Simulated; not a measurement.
# BAs (honeycomb bilayer): band gap by G0W0 on PBE, part 2 of 2

How far does one-shot GW move the PBE gap of BAs (honeycomb bilayer)?

PBE, then G0W0 on it, plane waves, PAW. Known limits of the many-body steps: not at the basis limit; coarse mesh for a sheet; no spin-orbit coupling.

So far. Step 2 (The PBE band structure): The gap is direct, at (0.333, 0.333, 0.000). Step 3 (One-shot GW): The gap on the mesh goes from 0.27 eV to 0.42 eV, a correction of +0.16 eV. Between the two edge states, bare exchange in place of the xc potential would open the gap by 4.03 eV, and correlation takes back 3.88 eV.

### 3. One-shot GW (continued)

Level of this step: G0W0 on PBE, plane waves, PAW; PAW set soft_1.

How the two edges are built up, in eV (the quasiparticle level is the starting level plus Σx plus Σc less Vxc):

| run | edge | start | Σx | Σc | Vxc | Z | QP |
| --- | --- | --- | --- | --- | --- | --- | --- |
| G0W0 | valence top | -4.99 | -13.67 | 0.82 | -12.71 | 0.61 | -5.13 |
| G0W0 | conduction bottom | -4.72 | -7.78 | -3.06 | -10.85 | 0.62 | -4.71 |

### 4. What spin-orbit coupling does to the gap

The many-body steps leave out spin-orbit coupling, so its effect is taken from a two-component run, with twice the bands.

This step: DFT, PBE with spin-orbit coupling, plane waves, PAW; PAW set soft_1.

File input.yaml:

```yaml
crystal:
  lattice:
    - [3.3724150749, 0.0, 0.0]
    - [-1.6862075375, 2.920597127, 0.0]
    - [0.0, 0.0, 30.5]
  atoms:
    - { symbol: B, position: [0.3333333333, 0.6666666667, 0.4401952518] }
    - { symbol: As, position: [0.6666666667, 0.3333333333, 0.4402614248] }
    - { symbol: B, position: [0.3333333333, 0.6666666667, 0.5598047482] }
    - { symbol: As, position: [0.0, 0.0, 0.5597385752] }
  periodic: [true, true, false]
kpoints:
  mp_grid: { grid: [6, 6, 1] }
  band_path:
    path: [[0.0, 0.0, 0.0], [0.5, 0.0, 0.0], [0.3333333333, 0.3333333333, 0.0]]
    npoints: 1
hamiltonian:
  xc: pbe
  pseudopotentials: { kind: paw_fr, paw: { folder: soft_1 } }
scf:
  occupations: { method: fermi_dirac, width: 0.02 }
  n_extra_bands: 10
magnetization:
  noncollinear: true
  spin_orbit: true
output:
  eigenvalues: true
  write_density: true
  write_potential: true
  elf: true
  volumetric_format: npy
```

On the command line:

```
dft run input.yaml --threads 4 --pin off --max-ram 17510MiB --backend cpu --events-out ev --progress --plain --runs-dir out
```

Numbers of over 12 decimals in the logs are rounded to 6 here.

Log:

```text
[...]
non-collinear run that drives no moment, with spin-orbit: no starting moment large enough to seed its density (crystal.atoms[].spin), no starting occupations that ask for one, no magnetisation constraint and no magnetic field, so the semilocal B_xc is pinned to zero
Crystal: 4 atoms, lattice volume = 300.409 Å³
Basis set: ecut = 420 eV, 5897 PW (Γ)
Bands: 46, of which v1, the nominal top of the filled ones, is band 36 counted from 1 (35 counted from 0)
Symmetry: 12 space group operations + 12 with time reversal
[...]
k-points: 7 of 36
Projection manifold: j_resolved (fully-relativistic pseudo-atomic orbitals)
[...]
SCF iter   1: F=—  HF=-10024.152047 eV  |F-HF|=—  |Δ(HF+E_count)|=         —  Δρ=3.27e-2  dr2=4.39e0  dr2_m=0.00e0 (ungated)  ethr=3.10e-3  |M|=0.00e0 ∫|m|=0.00e0 μB  |m|>n=0.0e0 m-floor=0.0e0 τ_xc=0.0e0  β_m=1.00  ⟨swp⟩=18.1  Hψ=1266  notcnv=0
[...]
spin=Noncollinear: LDOS preconditioning applied to the charge; magnetization (m_x, m_y, m_z) channels mix plain (no charge-response kernel on spin).
SCF iter   2: F=—  HF=-10023.962664 eV  |F-HF|=—  |Δ(HF+E_count)|=   1.89e-1  Δρ=2.86e-2  dr2=3.54e0  dr2_m=0.00e0 (ungated)  ethr=3.10e-3  |M|=0.00e0 ∫|m|=0.00e0 μB  |m|>n=0.0e0 m-floor=0.0e0 τ_xc=0.0e0  β_m=0.44  ⟨swp⟩=5.7  Hψ=395  notcnv=0  defer=28
[...]
spin=Noncollinear: Resta preconditioning applied to the charge; magnetization (m_x, m_y, m_z) channels mix plain (no charge-response kernel on spin).
SCF iter   3: F=—  HF=-10022.886624 eV  |F-HF|=—  |Δ(HF+E_count)|=    1.08e0  Δρ=6.90e-3  dr2=1.02e-1  dr2_m=0.00e0 (ungated)  ethr=3.10e-3  |M|=0.00e0 ∫|m|=0.00e0 μB  |m|>n=0.0e0 m-floor=0.0e0 τ_xc=0.0e0  β_m=0.72  ⟨swp⟩=3.9  Hψ=329  notcnv=0  defer=22
[...]
SCF iter   9: F=-10022.883947 eV  HF=-10022.883947 eV  |F-HF|=1.50e-8  |Δ(HF+E_count)|=   1.71e-7  Δρ=2.51e-6  dr2=2.45e-8  dr2_m=0.00e0 (ungated)  ethr=2.78e-10  |M|=0.00e0 ∫|m|=0.00e0 μB  |m|>n=0.0e0 m-floor=0.0e0 τ_xc=0.0e0  ⟨swp⟩=26.3  Hψ=978  notcnv=0
SCF 1 converged in 9 iterations: F = -10022.883947 eV  dr2 = 2.45e-8
[...]
SCF converged after 9 iterations
Magnetization: |M| = 0.0000 μB,  M = (+0.0000, +0.0000, +0.0000) μB
Absolute magnetization: 0.0000 μB (∫|m|)
  site 0: m = (+0.0000, +0.0000, +0.0000) μB, |m| = 0.0000 μB  (R = 0.80 Å)
  site 1: m = (+0.0000, +0.0000, +0.0000) μB, |m| = 0.0000 μB  (R = 0.80 Å)
  site 2: m = (+0.0000, +0.0000, +0.0000) μB, |m| = 0.0000 μB  (R = 0.80 Å)
  site 3: m = (+0.0000, +0.0000, +0.0000) μB, |m| = 0.0000 μB  (R = 0.80 Å)
Free energy (F): -10022.883947 eV
[...]
Internal energy: -10022.883886 eV  (E = F + TS)
E sigma→0 (E₀):  -10022.883917 eV
Entropy (-TS):   -0.000061 eV (-0.015 meV/atom)
Fermi energy:    -4.846991 eV
[...]
--- Band table (eV; the first three rows and the last of 7) ---
  k-point 0: bands = [... 32 lower, -6.4140, -6.4140, -6.3717, -6.3717, -1.2499 (-1.2500°), -1.2499 (-1.2500°), -1.0571 (-1.0573°), -1.0571 (-1.0573°), ... 6 higher]
  k-point 1: bands = [... 32 lower, -7.2043, -7.2043, -7.1215, -7.1215, -1.3559 (-1.3559°), -1.3559 (-1.3559°), -1.1297 (-1.1297°), -1.1297 (-1.1297°), ... 6 higher]
  k-point 2: bands = [... 32 lower, -7.8012, -7.8012, -6.6152, -6.6152, -2.2509, -2.2509, -2.1225, -2.1225, ... 6 higher]
  k-point 6: bands = [... 32 lower, -4.9880, -4.9880, -4.9867, -4.9867, -4.7205, -4.7205, -3.6622, -3.6622, ... 6 higher]
  ° read free of the cell's end (the report's vacuum.weakly_bound_levels)
```

Elapsed: 12 s, on 4 threads of Arm Neoverse V1, shared host; peak memory 1.3 GiB.

This step gave:

```yaml
gap: 0.2662 eV
valence_top_at: K
conduction_bottom_at: K
least_direct_gap: 0.2662 eV
cell_height: 30.50 Å
thickness_between_outer_atoms: 3.648 Å
ionisation_potential_top_face: 4.987 eV
electron_affinity_top_face: 4.720 eV
```

The gap is that of PBE.

With spin-orbit coupling the PBE gap goes from 0.265 eV to 0.266 eV, a change of +0.001 eV, read at the same corners and edge points and on the mesh. Added to the G0W0 gap, 0.423 eV, it gives 0.424 eV.

### 5. Summary of results

```
PBE gap                    : 0.27 eV, direct
G0W0 gap on the mesh       : 0.42 eV, from k = (0.333, 0.333, 0.000) to k = (0.333, 0.333, 0.000)
with the spin-orbit change : 0.42 eV
GW settings                : 6×6×1 mesh, 443 empty bands, screening to 75 eV, PAW set soft_1 files
known limits               : not at the basis limit; coarse mesh for a sheet
```

G0W0 changes the gap by +0.16 eV, from 0.27 eV to 0.42 eV on the mesh: the valence edge shifts by −0.14 eV and the conduction edge by +0.02 eV on the run's own scale; in a sheet such absolute shifts are far from their band limit. Z is 0.61 and 0.62 at the edges, low enough that weight is lost to satellites. The GW step took 2.4 min, about 50 times the 2.9 s of the PBE step. The run is at finite bands, cutoff and mesh; with a second rung (197 bands and 41 eV gave 0.40 eV, 461 bands and 75 eV 0.42 eV), a line in one over the bands estimates the limit at 0.44 eV on this mesh. The mesh in the plane is coarse for a sheet; gap and any exciton binding can still move on denser ones.

[Paths, hosts, dates, memory and timing lines, banners, echoed tables and standing remarks are left out of the program output.]

[Logs are printed without paths, hosts, clocks, repeated set-up lines and the standing remarks that a program may print on its own settings, such as how far it seeks lower states.]

[Runs of the session that timed out or met a known fault of the program may be left out.]

[Cells called generated may have been cut or substituted from an entry of the Crystallography Open Database or the Materials Project.]

[Hosts, paths, dates, database ids (printed as entryN), source tags and the programs' standing remarks are cut or masked in the printed files.]
